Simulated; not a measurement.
# HfB2/AlN/NbN: conductance for both polarities, part 5 of 6

Wanted: the change of resistance of HfB2/AlN/NbN with the barrier's polarity. The lower electrode is HfB2 AlB2(0001), the upper one NbN rock salt(111); the barrier is AlN zinc blende(111) (whole bilayers). In the first transport cell, after relaxation, the nearest pair of electrode and barrier is B–N at 1.61 Å, along the normal, at the lower face and Nb–Al at 3.17 Å, at a slant, at the upper one. All share a net of side 3.15 Å, which strains the lower electrode by +0.0 %, the upper one by +0.8 % and the barrier by +1.2 %, against typed lattice constants near PBE's. The first steps treat the bulk electrodes alone.

PBE DFT, plane waves, PAW files (the session's first sound run).

So far, transmission at the Fermi level (a spin, zone mean): step 5 (T(E) of the junction, polarity N face on the lower electrode, gap between the …) 0.00277; step 6 (conductance, polarity N face on the lower electrode, gap between the electrodes …) 9.8e-4. Also channels of the lower lead: step 5 0.340; step 6 0.314.

### Step 8. The open system: T(E), polarity Al face on the lower electrode, gap between the electrodes 12.39 Å

This step: PBE DFT, plane waves, PAW files; ballistic transmission by layer matching between semi-infinite leads.

System of this step: HfB2/AlN/NbN. The cell holds 46 atoms: 16 B, 7 Hf, 4 Al, 11 N and 8 Nb. Its edges and angles: a = 3.150 Å, b = 3.150 Å, c = 68.500 Å, α = 90.0°, β = 90.0°, γ = 120.0°. Regions: left electrode, 23 atoms (16 B and 7 Hf); barrier, 8 atoms (4 Al and 4 N); right electrode, 15 atoms (8 Nb and 7 N). Vacuum lies along c.

A wide window again for the changed junction, to set beside the first polarity.

File input.yaml:

```yaml
crystal:
  lattice:
    - [3.15, 0.0, 0.0]
    - [-1.575, 2.7279800219, 0.0]
    - [0.0, 0.0, 68.4997541287]
  atoms:
    - { symbol: B, position: [0.33333333, 0.66666667, 0.1021901478] }
    - { symbol: B, position: [0.66666667, 0.33333333, 0.1021901478] }
    - { symbol: Hf, position: [0.0, 0.0, 0.1276302437] }
    - { symbol: B, position: [0.33333333, 0.66666667, 0.1530703395] }
    - { symbol: B, position: [0.66666667, 0.33333333, 0.1530703395] }
    - { symbol: Hf, position: [0.0, 0.0, 0.1785104354] }
    - { symbol: B, position: [0.33333333, 0.66666667, 0.2039505312] }
    - { symbol: B, position: [0.66666667, 0.33333333, 0.2039505312] }
    - { symbol: Hf, position: [0.0, 0.0, 0.2293906271] }
    - { symbol: B, position: [0.33333333, 0.66666667, 0.254830723] }
    - { symbol: B, position: [0.66666667, 0.33333333, 0.254830723] }
    - { symbol: Hf, position: [0.0, 0.0, 0.2802708188] }
    - { symbol: B, position: [0.33333333, 0.66666667, 0.3057109147] }
    - { symbol: B, position: [0.66666667, 0.33333333, 0.3057109147] }
    - { symbol: Hf, position: [0.0, 0.0, 0.3311510105] }
    - { symbol: B, position: [0.33333333, 0.66666667, 0.3565911064] }
    - { symbol: B, position: [0.66666667, 0.33333333, 0.3565911064] }
    - { symbol: Hf, position: [0.0, 0.0, 0.3820312022] }
    - { symbol: B, position: [0.33333333, 0.66666667, 0.4074712981] }
    - { symbol: B, position: [0.66666667, 0.33333333, 0.4074712981] }
    - { symbol: Hf, position: [0.0, 0.0, 0.432911394] }
    - { symbol: B, position: [0.33333333, 0.66666667, 0.4581276912] }
    - { symbol: B, position: [0.66666667, 0.33333333, 0.4576637984] }
    - { symbol: Al, position: [0.0, 0.0, 0.4877289258] }
    - { symbol: "N", position: [0.66666667, 0.33333333, 0.4979324535] }
    - { symbol: Al, position: [0.66666667, 0.33333333, 0.5257171406] }
    - { symbol: "N", position: [0.33333333, 0.66666667, 0.5349383034] }
    - { symbol: Al, position: [0.33333333, 0.66666667, 0.5626892457] }
    - { symbol: "N", position: [0.0, 0.0, 0.5719100018] }
    - { symbol: Al, position: [0.0, 0.0, 0.5997241296] }
    - { symbol: "N", position: [0.66666667, 0.33333333, 0.6082514284] }
    - { symbol: Nb, position: [0.66666667, 0.33333333, 0.6387612368] }
    - { symbol: "N", position: [0.0, 0.0, 0.6577411352] }
    - { symbol: Nb, position: [0.33333333, 0.66666667, 0.6762079596] }
    - { symbol: "N", position: [0.66666667, 0.33333333, 0.694674784] }
    - { symbol: Nb, position: [0.0, 0.0, 0.7131416084] }
    - { symbol: "N", position: [0.33333333, 0.66666667, 0.7316084327] }
    - { symbol: Nb, position: [0.66666667, 0.33333333, 0.7500752571] }
    - { symbol: "N", position: [0.0, 0.0, 0.7685420815] }
    - { symbol: Nb, position: [0.33333333, 0.66666667, 0.7870089059] }
    - { symbol: "N", position: [0.66666667, 0.33333333, 0.8054757303] }
    - { symbol: Nb, position: [0.0, 0.0, 0.8239425546] }
    - { symbol: "N", position: [0.33333333, 0.66666667, 0.842409379] }
    - { symbol: Nb, position: [0.66666667, 0.33333333, 0.8608762034] }
    - { symbol: "N", position: [0.0, 0.0, 0.8793430278] }
    - { symbol: Nb, position: [0.33333333, 0.66666667, 0.8978098522] }
kpoints:
  mp_grid: { grid: [12, 12, 1] }
scf:
  occupations: { method: fermi_dirac, width: 0.1 }
  max_iter: 150
hamiltonian:
  xc: pbe
output:
  transmission:
    kmesh: [12, 12]
    e_range: [-4, 2]
    de: 0.1
    leads: [[9, 12], [38, 40]]
  dos: { projected: true, e_range: [-6, 5], de: 0.05 }
  write_potential: true
  write_density: true
  volumetric_format: npy
```

Launch:

```bash
$ dft run input.yaml --threads 4 --pin off --max-ram 12288MiB --backend cpu --events-out ev --progress --plain --runs-dir out
```

Numbers of over 12 decimals in the logs are rounded to 6 here.

The program printed:

```text
[...]
Crystal: 46 atoms, lattice volume = 588.628 Å³
Basis set: ecut = 420 eV, 11389 PW (Γ)
Bands: 247, of which v1, the nominal top of the filled ones, is band 201 counted from 1 (200 counted from 0)
Symmetry: 6 space group operations
[...]
k-points: 19 of 144 (time reversal used)
[...]
SCF iter   1: F=—  HF=-155378.033114 eV  |F-HF|=—  |Δ(HF+E_count)|=         —  Δρ=1.29e-2  dr2=1.22e2  ethr=1.77e-3  ⟨swp⟩=7.8  Hψ=21244  notcnv=0  defer=101
[...]
SCF iter  11: F=-155377.355811 eV  HF=-155377.355811 eV  |F-HF|=1.26e-8  |Δ(HF+E_count)|=   9.43e-9  Δρ=8.71e-7  dr2=1.80e-8  ethr=2.49e-11  ⟨swp⟩=16.6  Hψ=15895  notcnv=0
SCF 1 converged in 11 iterations: F = -155377.355811 eV  dr2 = 1.80e-8
[...]
transmission: 116 of 1121 steps passed
transmission: 226 of 1121 steps passed
[...]
transmission: 1121 of 1121 steps passed
[...]
SCF converged after 11 iterations
Free energy (F): -155377.355811 eV
[...]
Internal energy: -155376.927103 eV  (E = F + TS)
E sigma→0 (E₀):  -155377.141457 eV
Entropy (-TS):   -0.428708 eV (-9.320 meV/atom)
Fermi energy:    13.414045 eV
[...]
--- Band table (eV; the first three rows and the last of 19) ---
  k-point 0: bands = [... 197 lower, 12.9455, 13.1212, 13.1631, 13.3758, 13.3758, 13.5259, 13.5259, 13.6986, ... 42 higher]
  k-point 1: bands = [... 197 lower, 12.9795, 13.0048, 13.0836, 13.1947, 13.2669, 13.5075, 13.5203, 13.5517, ... 42 higher]
  k-point 2: bands = [... 197 lower, 12.7985, 12.8571, 12.9562, 13.0545, 13.2911, 13.4324, 13.4436, 13.4757, ... 42 higher]
  k-point 18: bands = [... 197 lower, 12.9944, 13.1630, 13.1899, 13.5212, 13.7727, 13.7727, 13.8048, 13.8377, ... 42 higher]
--- Transmission ---
  basis      : 73 plane waves across, 59 finite elements along
  points     : 19, standing for a mesh of 12 x 12
[...]
channels       : 3.402778e-1 a spin
[...]
slowest decay  : 0.1008 /Å at (0.2500, 0.1667)
[...]
channels       : 1.763889e0 a spin
[...]
slowest decay  : 0.0282 /Å at (0.3333, 0.3333)
  junction   : crystal 0 to crystal 1, 20.77 to 51.26 Å
    transmission   : 8.122047e-5 a spin
[...]
```

It took 5.1 min on 4 threads of Arm Neoverse V1, shared host; peak memory 4.9 GiB.

This step gave:

- free energy: -155377.3558 eV
- Fermi energy: 13.41 eV
- transmission at the Fermi level (a spin, zone mean): 8.12e-5
- channels of the lower lead: 0.3403
- channels of the upper lead: 1.764
- potential step in the lower lead: 74.8 meV
- potential step in the upper lead: 19.1 meV

One spin. Transmission, zone mean against energy, zero at the Fermi level:

energy (eV), log10 transmission, zone mean and a bar from the least value:
```
    -4.00       -3.4 ########
    -3.70       -1.9 #####################
    -3.60       -1.5 ########################
    -3.40       -2.4 ################
    -3.10       -2.2 ##################
    -2.90       -1.1 ############################
    -2.70       -0.8 ##############################
    -2.60       -1.2 ###########################
    -2.30       -1.5 ########################
    -2.10       -1.3 ##########################
    -2.00       -1.5 ########################
    -1.70       -2.3 ##################
    -1.40       -2.9 ############
    -1.10       -3.4 ########
    -0.90       -3.6 #######
    -0.60       -4.1 ##
    -0.30       -4.3 
     0.00       -4.1 ##
     0.30       -3.9 ###
     0.60       -4.0 ###
     0.90       -4.0 ###
     1.10       -3.7 ######
     1.40       -3.0 ###########
     1.70       -2.1 ###################
     2.00       -2.9 ############
```

One spin. Open channels, zone mean against energy, zero at the Fermi level:

| energy (eV) | lower lead | upper lead |
| --- | --- | --- |
| -4.00 | 1.15 | 0.167 |
| -3.80 | 1.40 | 0.208 |
| -3.60 | 1.19 | 0.292 |
| -3.40 | 0.694 | 0.333 |
| -3.20 | 0.590 | 0.403 |
| -3.00 | 0.368 | 0.396 |
| -2.80 | 0.688 | 0.646 |
| -2.60 | 0.674 | 0.729 |
| -2.30 | 0.729 | 0.729 |
| -2.10 | 0.812 | 0.938 |
| -1.90 | 0.938 | 0.951 |
| -1.70 | 0.729 | 1.25 |
| -1.50 | 0.521 | 1.33 |
| -1.30 | 0.604 | 1.38 |
| -1.10 | 0.632 | 1.33 |
| -0.90 | 0.632 | 1.5 |
| -0.70 | 0.465 | 1.58 |
| -0.50 | 0.215 | 1.83 |
| -0.30 | 0.257 | 1.83 |
| -0.10 | 0.340 | 1.93 |
| 0.00 | 0.340 | 1.76 |
| 0.10 | 0.340 | 1.85 |
| 0.30 | 0.507 | 1.89 |
| 0.60 | 0.604 | 2.14 |
| 0.80 | 0.688 | 2.43 |
| 1.00 | 1.02 | 2.35 |
| 1.20 | 1.12 | 2.60 |
| 1.40 | 1.33 | 2.66 |
| 1.60 | 1.66 | 2.81 |
| 1.80 | 1.73 | 2.81 |
| 2.00 | 1.60 | 2.37 |

Transmission over k1 and k2. At 0.0000 eV from the Fermi level.

Ten even steps from '0' (0.00 × 1e-3) to '9' (1.61 × 1e-3):
```
000000000000
200000002000
000000000000
200001000020
000012210000
000002920000
000001221000
202000010000
000000000000
200020000000
000000000000
002020002020
```
Columns: k1 (b1) from -0.5 to 0.417; rows upwards: k2 (b2) from -0.5 to 0.417.

Open channels of the lower lead over k1 and k2. At 0.0000 eV from the Fermi level.

Ten even steps from '0' (0.00) to '9' (2.00):
```
000000005005
500090005000
000000000000
509009009055
000095590000
000005550000
000009559000
555090090090
000000000000
500050009000
050050000000
005050005050
```
Columns: k1 (b1) from -0.5 to 0.417; rows upwards: k2 (b2) from -0.5 to 0.417.

Open channels of the upper lead over k1 and k2. At 0.0000 eV from the Fermi level.

Ten even steps from '0' (0.00) to '9' (5.00):
```
224224222222
242424242202
424666642422
222666662222
244668866442
222668986622
224466886644
222226666622
422424666642
220224242424
222222242242
222422222422
```
Columns: k1 (b1) from -0.5 to 0.417; rows upwards: k2 (b2) from -0.5 to 0.417.

Projected DOS an atom over height of the atomic layer and energy from the Fermi level. Layers: B2 Hf B2 Hf B2 Hf B2 Hf B2 Hf B2 Hf B2 Hf B2 Al N Al N Al N Al N Nb N Nb N Nb N Nb N Nb N Nb N Nb N Nb; projections on atoms miss part of the total, and the computed bands can run out at the top of the range; a column is the mean of 3 neighbouring layers, the last of those left over.

Ten even steps from '0' (0.01 states/eV) to '9' (1.54 states/eV), each cell a mean:
```
1313100111111
1323111223233
2324221423233
2323210423233
2323210224343
1323100348476
1323200368597
0212100257477
0111000135355
1100000323244
3000100323236
1101100213226
2101210112124
1212210112122
3322235111111
3333338201010
2333337400000
2444324400000
1222223311100
1222212332222
2221112243434
1111132288968
```
Columns: height of the atomic layer (Å) from 8.74 to 60.9 (not evenly spaced); rows upwards: energy from the Fermi level (eV) from -6 to 5.

At the Fermi level the transmission is 8.1e-5, as a zone mean for one spin on this coarse mesh. At the Fermi level the layers of this cell's barrier hold from 0.0042 to 0.13 states an eV and atom. In the worse lead the potential repeats within 75 meV, which the program flags as too much for a lead, so G carries that doubt.

### Step 9. Conductance on a fine mesh, polarity Al face on the lower electrode, gap between the electrodes 12.39 Å

The conductance of the changed junction, on the mesh and energies of the first conductance run.

input.yaml: that of step 8 with these lines changed.

```diff
@@ -61,9 +61,5 @@
   transmission:
-    kmesh: [12, 12]
-    e_range: [-4, 2]
-    de: 0.1
+    kmesh: [30, 30]
+    e_range: [-0.26, 0.27]
+    de: 0.0375
     leads: [[9, 12], [38, 40]]
-  dos: { projected: true, e_range: [-6, 5], de: 0.05 }
-  write_potential: true
-  write_density: true
-  volumetric_format: npy
```

The program printed:

```text
[...]
Crystal: 46 atoms, lattice volume = 588.628 Å³
Basis set: ecut = 420 eV, 11389 PW (Γ)
Bands: 247, of which v1, the nominal top of the filled ones, is band 201 counted from 1 (200 counted from 0)
Symmetry: 6 space group operations
[...]
k-points: 19 of 144 (time reversal used)
[...]
SCF iter   1: F=—  HF=-155378.033114 eV  |F-HF|=—  |Δ(HF+E_count)|=         —  Δρ=1.29e-2  dr2=1.22e2  ethr=1.77e-3  ⟨swp⟩=7.8  Hψ=21244  notcnv=0  defer=101
[...]
SCF iter  11: F=-155377.355811 eV  HF=-155377.355811 eV  |F-HF|=1.26e-8  |Δ(HF+E_count)|=   9.43e-9  Δρ=8.71e-7  dr2=1.80e-8  ethr=2.49e-11  ⟨swp⟩=16.6  Hψ=15895  notcnv=0
SCF 1 converged in 11 iterations: F = -155377.355811 eV  dr2 = 1.80e-8
[...]
transmission: 468 of 4641 steps passed
transmission: 931 of 4641 steps passed
[...]
transmission: 4641 of 4641 steps passed
SCF converged after 11 iterations
Free energy (F): -155377.355811 eV
[...]
Internal energy: -155376.927103 eV  (E = F + TS)
E sigma→0 (E₀):  -155377.141457 eV
Entropy (-TS):   -0.428708 eV (-9.320 meV/atom)
Fermi energy:    13.414045 eV
[...]
--- Band table (eV; the first three rows and the last of 19) ---
  k-point 0: bands = [... 197 lower, 12.9455, 13.1212, 13.1631, 13.3758, 13.3758, 13.5259, 13.5259, 13.6986, ... 42 higher]
  k-point 1: bands = [... 197 lower, 12.9795, 13.0048, 13.0836, 13.1947, 13.2669, 13.5075, 13.5203, 13.5517, ... 42 higher]
  k-point 2: bands = [... 197 lower, 12.7985, 12.8571, 12.9562, 13.0545, 13.2911, 13.4324, 13.4436, 13.4757, ... 42 higher]
  k-point 18: bands = [... 197 lower, 12.9944, 13.1630, 13.1899, 13.5212, 13.7727, 13.7727, 13.8048, 13.8377, ... 42 higher]
--- Transmission ---
  basis      : 73 plane waves across, 51 finite elements along
  points     : 91, standing for a mesh of 30 x 30
[...]
filled         : 105.7 meV under the level at which it is neutral
    channels       : 3.344444e-1 a spin
[...]
slowest decay  : 0.0181 /Å at (0.4333, 0.1333)
[...]
filled         : 4.6 meV under the level at which it is neutral
    channels       : 1.842222e0 a spin
[...]
slowest decay  : 0.0065 /Å at (0.2667, 0.1667)
  junction   : crystal 0 to crystal 1, 20.77 to 51.26 Å
    transmission   : 1.115142e-4 a spin
[...]
resistance     : 9.2089e0 Ω µm² beyond half of each lead's own
```

The job ended after 4.8 min (4 threads; peak memory 4.1 GiB; 18 min of CPU time).

This step gave:

- transmission at the Fermi level (a spin, zone mean): 1.12e-4
- channels of the lower lead: 0.3344
- channels of the upper lead: 1.842
- ballistic conductance of the lower lead: 2.87e14 S/m²
- junction conductance: 1.09e11 S/m²
- error estimates by source, in the log's order: 3, 0, 33.8, 89.4, 13.6 %
- resistance-area product beyond the leads: 9.209 Ω um²

One spin. Table of transmission, zone mean by energy, zero at the Fermi level:

| energy (eV) | transmission, zone mean |
| --- | --- |
| -0.260 | 4.3e-5 |
| -0.223 | 4.6e-5 |
| -0.185 | 5.6e-5 |
| -0.147 | 1.1e-4 |
| -0.110 | 1.3e-4 |
| -0.072 | 1.2e-4 |
| -0.035 | 1.1e-4 |
| 0.003 | 1.1e-4 |
| 0.040 | 1.4e-4 |
| 0.077 | 9.1e-5 |
| 0.115 | 9.3e-5 |
| 0.152 | 9.3e-5 |
| 0.190 | 8.8e-5 |
| 0.228 | 8.6e-5 |
| 0.265 | 8.8e-5 |

One spin. The open channels, zone mean by energy, zero at the Fermi level:

| energy (eV) | lower lead | upper lead |
| --- | --- | --- |
| -0.260 | 0.194 | 1.82 |
| -0.223 | 0.208 | 1.87 |
| -0.185 | 0.208 | 1.88 |
| -0.147 | 0.214 | 1.89 |
| -0.110 | 0.268 | 1.92 |
| -0.072 | 0.268 | 1.81 |
| -0.035 | 0.308 | 1.82 |
| 0.003 | 0.334 | 1.84 |
| 0.040 | 0.334 | 1.86 |
| 0.077 | 0.321 | 1.86 |
| 0.115 | 0.328 | 1.82 |
| 0.152 | 0.354 | 1.88 |
| 0.190 | 0.421 | 1.90 |
| 0.228 | 0.401 | 1.95 |
| 0.265 | 0.401 | 1.91 |

Transmission over k1 and k2. At 0.0025 eV from the Fermi level.

Values in units of 1e-3, 12 rows by 16 columns, each cell a mean:
```
0.0 0.0 0.0 0.0 0.1 0.1 0.0 0.0 0.0 0.0 0.4 0.4 0.0 0.1 0.6 0.1
0.1 0.0 0.0 0.0 0.0 0.0 0.0 0.0 0.0 0.0 0.3 0.4 0.0 0.0 0.1 0.5
0.3 0.0 0.0 0.0 0.0 0.0 0.1 0.0 0.0 0.0 0.0 0.3 0.0 0.0 0.0 0.0
0.4 0.0 0.0 0.0 0.0 0.0 0.1 0.0 0.0 0.0 0.0 0.0 0.2 0.4 0.7 0.6
0.0 0.0 0.0 0.1 0.1 0.1 0.2 0.4 0.2 0.1 0.1 0.0 0.0 0.0 0.0 0.0
0.0 0.0 0.0 0.0 0.0 0.0 0.3 0.9 1.1 0.4 0.0 0.0 0.0 0.0 0.0 0.0
0.0 0.0 0.0 0.0 0.0 0.0 0.1 0.4 0.8 0.6 0.2 0.0 0.0 0.0 0.0 0.0
0.4 0.4 0.4 0.0 0.0 0.1 0.1 0.0 0.1 0.2 0.1 0.0 0.1 0.1 0.0 0.0
0.2 0.2 0.2 0.3 0.1 0.0 0.0 0.0 0.0 0.0 0.0 0.0 0.0 0.0 0.0 0.2
0.3 0.0 0.0 0.0 0.1 0.3 0.0 0.0 0.0 0.0 0.1 0.0 0.0 0.0 0.0 0.0
0.3 0.5 0.1 0.0 0.1 0.8 0.0 0.0 0.0 0.0 0.0 0.0 0.0 0.0 0.0 0.0
0.0 0.1 0.5 0.3 0.1 0.7 0.0 0.0 0.0 0.0 0.1 0.4 0.2 0.2 0.0 0.0
```
Columns: k1 (b1) from -0.5 to 0.467; rows upwards: k2 (b2) from -0.5 to 0.467.

G = 1.1e11 S/m² (1/G = 9.21 Ω µm²), 0.095 times the step before of this kind. The largest error estimate is 89 %, from the leads' potential steps. In the worse lead the potential repeats within 75 meV, which the program flags as too much for a lead, so G carries that doubt.

### Step 10. Electroresistance

This step: Tunnel electroresistance (G_up - G_down) / G_down from the conductances of both polarities, PBE DFT, plane waves, PAW files.

No new run: the two polarities are divided.

This step gave:

```
conductance, first polarity (S/m²)  : 1.14e12
conductance, second polarity (S/m²) : 1.09e11
electroresistance                   : 950 %
```

The two conductances carry error estimates of up to 244 % and 89 %, which the ratio inherits.

(Part 5 of 6 ends here.)

[Logs are printed without paths, hosts, clocks, repeated set-up lines and the standing remarks that a program may print on its own settings, such as how far it seeks lower states.]

[Hosts, paths, dates, database ids (printed as entryN), source tags and the programs' standing remarks are cut or masked in the printed files.]
